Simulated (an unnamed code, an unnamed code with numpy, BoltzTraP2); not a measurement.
# NaTlCl2 (invented, CuAu-ordered zincblende type): polar coupling, polarons and model mobilities

Estimate the carrier mobilities of NaTlCl2 (invented, CuAu-ordered zincblende type) from masses, dielectric constants, phonons and deformation potentials. The cell was relaxed beforehand at this level; its volume lies 10.2 % under that of the starting entry.

Method: DFT LDA, scalar-relativistic, plane waves, PAW, in the unnamed code.

Most raw output is cut from this account.

### 1. Set-up

It takes space group P-4m2 (No. 115, tetragonal). The conventional cell has a = 4.545 Å, b = 4.545 Å, c = 6.458 Å, α = 90.00°, β = 90.00°, γ = 90.00°. Nearest to Na lie 4 Cl at 2.63 Å. Nearest to Tl lie 4 Cl at 2.96 Å. Nearest to Cl lie 2 Na at 2.63 Å and 2 Tl at 2.96 Å. Farther neighbours and most contacts between anions are not listed.

### 2. Tight relaxation

The runs that follow take small differences, which need a base closer to rest than an ordinary relaxation gives.

Contents of input.yaml:

```yaml
crystal:
  lattice:
    - [4.5447756221, 0.0, 0.0]
    - [0.0, 4.5447756221, 0.0]
    - [0.0, 0.0, 6.4584046359]
  atoms:
    - { symbol: Na, position: [0.0, 0.0, 0.0] }
    - { symbol: Tl, position: [0.5, 0.5, 0.5] }
    - { symbol: Cl, position: [0.0, 0.5, 0.2055821477] }
    - { symbol: Cl, position: [0.5, 0.0, 0.7944178523] }
kpoints:
  mp_grid: { grid: [6, 6, 4] }
hamiltonian:
  xc: lda
scf:
  occupations: { method: fixed }
output:
  forces: true
  stress: true
  eigenvalues: true
relax:
  adjacent_minimum: "off"
  f_tol: 0.001
  max_steps: 60
  cell: { stress_tol: 0.01 }
```

The run is started by

```bash
$ dft run input.yaml --threads 2 --pin off --max-ram 5120MiB --backend cpu --events-out ev --progress --plain --runs-dir out
```

Run time: 45 s. Hardware: 2 threads of Arm Neoverse V1, shared host; peak memory 0.38 GiB.

The steps of the relaxation:

```csv
step,energy less that of the first step (eV),largest force component (eV/Å),pressure (GPa),volume (Å³)
1,0.0000,0.0030,-0.02,133.40
2,0.0000,0.0012,-0.01,133.32
3,0.0000,0.0007,0.00,133.21
4,-0.0001,0.0040,-0.01,133.27
5,-0.0002,0.0198,-0.12,133.45
6,-0.0004,0.0064,-0.02,133.22
7,-0.0006,0.0034,-0.02,133.06
8,-0.0006,0.0006,-0.01,132.80
9,-0.0006,0.0000,0.00,132.86
10,-0.0006,0.0001,0.00,132.85
11*,-0.0006,0.0001,0.00,132.85
```

Relaxation steps marked * repeat the geometry before them on a plane-wave basis chosen anew for their cell, so energy and pressure can jump there.

Forces are held to the 8 operations that the run works with; a distortion that breaks them can't arise in this run.

```
conventional cell, symmetrised  before  after  change
                         a (Å)   4.545  4.437  -2.4 %
                         b (Å)   4.545  4.437  -2.4 %
                         c (Å)   6.458  6.749  +4.5 %
              volume (Å³/atom)   33.35  33.21  -0.4 %
```

The atoms that moved most (Å, as changes of fractional coordinates times the final cell):

```csv
atom,dx,dy,dz,length
Cl4,0.000,0.000,-0.023,0.023
Cl3,0.000,0.000,0.023,0.023
```

The relaxed structure:

```xyz
4
Lattice="4.4367 0.0000 0.0000 0.0000 4.4367 0.0000 0.0000 0.0000 6.7488" Properties=species:S:1:pos:R:3 pbc="T T T"
Na    0.0000    0.0000    0.0000
Tl    2.2184    2.2184    3.3744
Cl    0.0000    2.2184    1.4101
Cl    2.2184    0.0000    5.3388
```

This step gave:

| Quantity | Value |
| --- | --- |
| free energy | -14706.1211 eV |
| pressure | 3.09e-6 GPa |
| energy per atom | -3676.5303 eV |
| volume per atom | 33.21 Å³ |
| VBM k | -0.5, -0.5, -0.5 |
| CBM k | 0, 0, -0.5 |
| gap on the ground-state mesh | 3.017 eV |
| direct gap on the ground-state mesh | 3.402 eV |

### 3. Curvature at the band edges

The curvature is taken from levels at small steps around each extremum, in 13 directions and at two step lengths.

Contents of input.yaml:

```yaml
crystal:
  lattice:
    - [4.4367331918, 0.0, 0.0]
    - [0.0, 4.4367331918, 0.0]
    - [0.0, 0.0, 6.7488301537]
  atoms:
    - { symbol: Na, position: [0.0, 0.0, 0.0] }
    - { symbol: Tl, position: [0.5, 0.5, 0.5] }
    - { symbol: Cl, position: [0.0, 0.5, 0.2089353887] }
    - { symbol: Cl, position: [0.5, 0.0, 0.7910646113] }
kpoints:
  mp_grid: { grid: [6, 6, 4] }
hamiltonian:
  xc: lda
scf:
  occupations: { method: gaussian, width: 0.01 }
  n_extra_bands: 10
output:
  eigenvalues: true
  eigenstates:
    kpoints:
      - [0.0, 0.0, -0.5]
      - [0.005649024, 0.0, -0.5]
      - [0.0, 0.005649024, -0.5]
      - [0.0, 0.0, -0.491407123]
      - [0.003994463, 0.003994463, -0.5]
      - [0.003994463, -0.003994463, -0.5]
      - [0.003994463, 0.0, -0.493923918]
      - [0.003994463, 0.0, -0.506076082]
      [... 257 more points cut here ...]
checkpoint:
  read: start.run
  write: ck
  compress: false
  write_wavefunctions: false
  write_every: 100000
```

Elapsed: 40 s, on 2 threads; peak memory 0.67 GiB; 79 s of CPU time.

This step gave:

```yaml
gap: 3.017 eV
least_direct_gap_at_the_extrema: 3.402 eV
```

Principal masses from central differences at 0.008 and 0.03 1/Å; none where several bands meet, where no mass tensor could be fitted or where the gap at the point is too small for a parabola. Band extrema:

| band | point | k1 | k2 | k3 | valleys in the zone | degeneracy | E - E_VBM (eV) | direct gap there (eV) | m1 (m_e) | m2 (m_e) | m3 (m_e) | DOS mass of one valley (m_e) | conductivity mass (m_e) | non-parabolicity (1/eV) |
| --- | --- | --- | --- | --- | --- | --- | --- | --- | --- | --- | --- | --- | --- | --- |
| conduction | Z | 0 | 0 | -0.5 | 1 | 1 | 3.017 | 3.402 | 0.453 | 0.453 | 0.486 | 0.464 | 0.463 | - |
| conduction | M | -0.5 | -0.5 | 0 | 1 | 2 | 3.226 | 3.642 | - | - | - | - | - | - |
| conduction | R | 0 | -0.5 | -0.5 | 2 | 1 | 3.312 | 4.057 | 0.675 | 1.28 | 47.3 | 3.44 | 1.31 | - |
| valence | A | -0.5 | -0.5 | -0.5 | 1 | 1 | 0 | 3.821 | 0.908 | 1.89 | 1.89 | 1.48 | 1.39 | - |
| valence | (0.13,-0.5,0) | 0.1305 | -0.5 | 0 | 4 | 1 | -0.2103 | 3.522 | 1.11 | 2.35 | 4.15 | 2.21 | 1.92 | - |

The refined gap is 3.017 eV, within a few meV of the value on the ground-state mesh. Spin–orbit coupling is left out, and with these heavy atoms it can move the edges and change the masses.

### 4. Deformation potentials

Levels of different cells share no zero. Differences between bands need none; single edges are taken against the potential at the nuclei and a deep semicore band.

This step: DFT LDA, scalar-relativistic, plane waves, PAW (unnamed code with numpy post-processing).

Numbers from this step:

```
modulus for uniform scaling (Voigt)     : 19.3 GPa
conduction volume potential             : 0.985 eV, from the deepest semicore band
valence volume potential                : -0.194 eV, from the deepest semicore band
longitudinal constants                  : 20, 20, 24.1 GPa, along x, y and z of the run's Cartesian frame, ions relaxed
effective acoustic potentials           : 0.92, 1.62 eV, electrons and holes, as the scattering model takes them: the volume part, with a shear part where a uniaxial potential or b and d were obtained; below cubic symmetry the r.m.s. over the strain directions that were run, each counted once
bulk modulus                            : 15.7 GPa
volume deformation potential of the gap : 1.179 eV, dE_gap/dlnV
pressure coefficient of the gap         : 145.4 meV/GPa
```

Central differences at +-0.005; hydro per unit volume strain; mean over a degenerate set; potential at the nuclei: smooth potential under a Gaussian of 0.2 Å, mean over atoms; neither reference gives absolute potentials. Deformation, by row:

```
strain        band  point  kx (Å⁻¹)  ky (Å⁻¹)  kz (Å⁻¹)  dE/d(strain), from the electrostatic potential at the nuclei (eV)  the same from the deepest semicore band (eV)  lowest branch less the mean (eV)  highest branch less the mean (eV)
 hydro  conduction      Z         0         0    -0.466                                                              -0.67                                         0.985                                 -                                  -
 hydro  conduction      M    -0.708    -0.708         0                                                               0.55                                         2.205                                 0                                  0
 hydro  conduction      R         0    -0.708    -0.466                                                             -0.047                                         1.608                                 -                                  -
 hydro     valence      A    -0.708    -0.708    -0.466                                                             -1.849                                        -0.194                                 -                                  -
    xx  conduction      Z         0         0    -0.466                                                             -0.802                                         0.935                                 -                                  -
    xx  conduction      M    -0.708    -0.708         0                                                              0.782                                         2.519                            -2.915                              2.915
    xx  conduction      R         0    -0.708    -0.466                                                              0.411                                         2.148                                 -                                  -
    xx  conduction      R    -0.708         0    -0.466                                                              2.368                                         4.106                                 -                                  -
    xx     valence      A    -0.708    -0.708    -0.466                                                             -1.133                                         0.604                                 -                                  -
    zz  conduction      Z         0         0    -0.466                                                              -0.42                                         0.899                                 -                                  -
    zz  conduction      M    -0.708    -0.708         0                                                             -0.112                                         1.208                                 0                                  0
    zz  conduction      R         0    -0.708    -0.466                                                             -3.215                                        -1.896                                 -                                  -
    zz     valence      A    -0.708    -0.708    -0.466                                                             -3.534                                        -2.215                                 -                                  -
```

One per cent more volume, by uniform scaling, moves the gap of 3.02 eV by +12 meV.

### 5. Linear response at Γ

The response to fields and displacements at Γ gives ε∞, the Born charges and the optical modes.

This step: DFT LDA, scalar-relativistic, plane waves, PAW (unnamed code).

input.yaml, the sections that differ from step 3:

```yaml
scf:
  occupations: { method: fixed }
output:
  eigenvalues: true
phonons:
  method: dfpt
  dielectric: true
  rigid_motions: translations
# crystal, kpoints, hamiltonian: as in step 3
# checkpoint: removed
```

Elapsed: 2 min, on 2 threads; peak memory 1.1 GiB.

This step gave:

* point group: -42m

ε∞:

```
2.85 0.00 0.00
0.00 2.85 0.00
0.00 0.00 2.96
```

ε₀ (ions relaxed, fixed cell):

```
6.96 0.00 0.00
0.00 6.96 0.00
0.00 0.00 5.67
```

Born charge (rows field, columns displacement) (e), principal values of the symmetric part by kind of site:

```
atom  atoms with these values    low  middle   high   mean
 Na1                        1   0.98    0.98   1.18   1.05
 Tl2                        1   1.32    1.32   1.62   1.42
 Cl3                        2  -1.56   -1.40  -0.75  -1.24
```

In full for Cl3:

```
-1.56  0.00  0.00
 0.00 -0.75  0.00
 0.00  0.00 -1.40
```

Transverse modes. Lines of the infrared spectrum (strongest = 100):

```csv
position (cm⁻¹),label,"IR intensity ((D/A)^2/amu), degenerate modes summed, relative"
25,E,3.7
115,E,100
117,B2,34
168,A1,0.0
189,B2,95
211,E,86
```

No LO-TO term; unit eigenvectors of the mass-weighted matrix. The modes at Γ (shares of kinetic energy by element, %):

```csv
mode,frequency (cm⁻¹),symmetry,Na %,Tl %,Cl %
1,0.0,-,8,69,24
2,0.0,-,8,69,24
3,0.0,-,8,69,24
4,24.7,E,31,14,55
5,24.7,E,31,14,55
6,115.3,E,0,17,83
7,115.3,E,0,17,83
8,117.2,B2,13,31,55
9,167.6,A1,0,0,100
10,189.3,B2,79,0,21
11,211.4,E,61,0,39
12,211.4,E,61,0,39
```

Displacements in mode 4 (24.7 cm⁻¹), the largest set to 1:
```
Na1 -0.35  0.98  0.00
Tl2  0.08 -0.23  0.00
Cl3  0.12  1.00  0.00
Cl4 -0.36 -0.34  0.00
```

Displacements in mode 11 (211.4 cm⁻¹), the largest set to 1:
```
Na1  0.00  1.00  0.00
Tl2  0.00  0.00  0.00
Cl3  0.00 -0.64  0.00
Cl4  0.00 -0.03  0.00
```

The ions raise the dielectric constant from 2.89 to 6.53, as means over the axes. At Γ itself the modes leave out the LO-TO term; with it the longitudinal polar modes lie above their transverse partners.

### 6. Polaron and mobility models

The masses and dielectric data now enter closed formulas: Feynman's polaron for polar coupling.

This step: DFT LDA, scalar-relativistic, plane waves, PAW (unnamed code with numpy post-processing).

Isotropic Froehlich model, one effective LO mode; binding, v, w, mass and radius near 0 K, while the mobility takes v and w at 300 K. Polarons, by row:

```csv
carrier,Froehlich alpha,alpha hw (meV),Feynman binding energy (meV),v,w,model mass v²/w² (band masses),radius (Å),Hellwarth mobility at 300 K (cm²/Vs)
electron,3.18,74.1,78,3.42,2.47,1.92,25.4,14.3
hole,5.68,132,148,4.44,1.9,5.46,9.55,1.44
```

Polar modes alone. The electron mobility, Hellwarth polaron by temperature:

```
temperature (K)  electron mobility, Hellwarth polaron (cm²/Vs)
            100                                           49.3
            150                                           25.7
            200                                             19
            300                                           14.3
            400                                           12.4
            500                                           11.3
            700                                           9.86
```

Polar modes alone. Table of hole mobility, Hellwarth polaron by temperature:

| temperature (K) | hole mobility, Hellwarth polaron (cm²/Vs) |
| --- | --- |
| 100 | 4.5 |
| 150 | 2.25 |
| 200 | 1.72 |
| 300 | 1.44 |
| 400 | 1.36 |
| 500 | 1.31 |
| 700 | 1.25 |

Formulas: α = (e²/4πε₀ħ)(1/ε∞ − 1/ε₀)√(m/2ħω) with the density-of-states mass of one valley; Feynman's variational v and w at temperature (Ōsaka), with Hellwarth's mobility on the conductivity mass; acoustic rate ∝ D² kT g(E)/C; Brooks–Herring impurities; elastic rates added at each energy, and the polar term solved with its in-scattering on Rode's ladder of energies E ± ħω; hydrogenic level 13.6 eV · m/ε₀² on the conductivity mass.

The models took:

| Quantity | Value |
| --- | --- |
| masses from | DFT LDA, scalar-relativistic, plane waves, PAW  |
| coupling from | DFT LDA, scalar-relativistic, plane waves, PAW  |
| ε∞ | 2.888  |
| ε static | 6.529  |
| LO energy | 23.31 meV, effective (Hellwarth-Biaggio B) |
| longitudinal modulus | 21.4 GPa |
| potential reference | deepest semicore band  |
| electron DOS mass | 0.464 m_e, one valley and band |
| electron conductivity mass | 0.463 m_e |
| electron valleys or bands | 1  |
| hole DOS mass | 1.48 m_e, one valley and band |
| hole conductivity mass | 1.39 m_e |
| hole valleys or bands | 1  |

### 7. Outcome

```
electron polaron : α = 3.18, binding 78 meV, Hellwarth mobility (polar modes) 14.3 cm²/Vs at 300 K
hole polaron     : α = 5.68, binding 148 meV, Hellwarth mobility (polar modes) 1.44 cm²/Vs at 300 K
```

**Reading.** Both carriers couple with intermediate strength, and form large polarons of raised mass. No relaxation-time mobility is given for the electron: its polar coupling is too strong for a scattering picture. No relaxation-time mobility is given for the hole: its polar coupling is too strong for a scattering picture. The continuum model cannot tell whether a carrier traps itself on a few atoms, as holes do in many halides and oxides. The pressure coefficient in the table follows from the strain along each axis, since pressure strains this cell unevenly. These are closed-form models on parabolic, isotropic bands, good for trends. They leave out intervalley, optical deformation and piezoelectric scattering, so where polar coupling is weak the mobilities can be several times too high, for holes up to ten times. Semilocal functionals usually give gaps that are too small, and light masses that are too light along with them. Spin–orbit coupling is left out, which can shift and split bands of the heavier elements. The structure was built on a prototype and is not known to exist; its stability against other structures was not tested. Below cubic symmetry pressure strains the axes unequally, so the pressure coefficient is built from the potentials along the axes and differs from −a/B.

[Launcher and loader lines and one remark on files are left out of these logs.]

[Logs are printed without paths, hosts, clocks, repeated set-up lines and the standing remarks that a program may print on its own settings, such as how far it seeks lower states.]

[Hosts, paths, dates, database ids (printed as entryN), source tags and the programs' standing remarks are cut or masked in the printed files.]
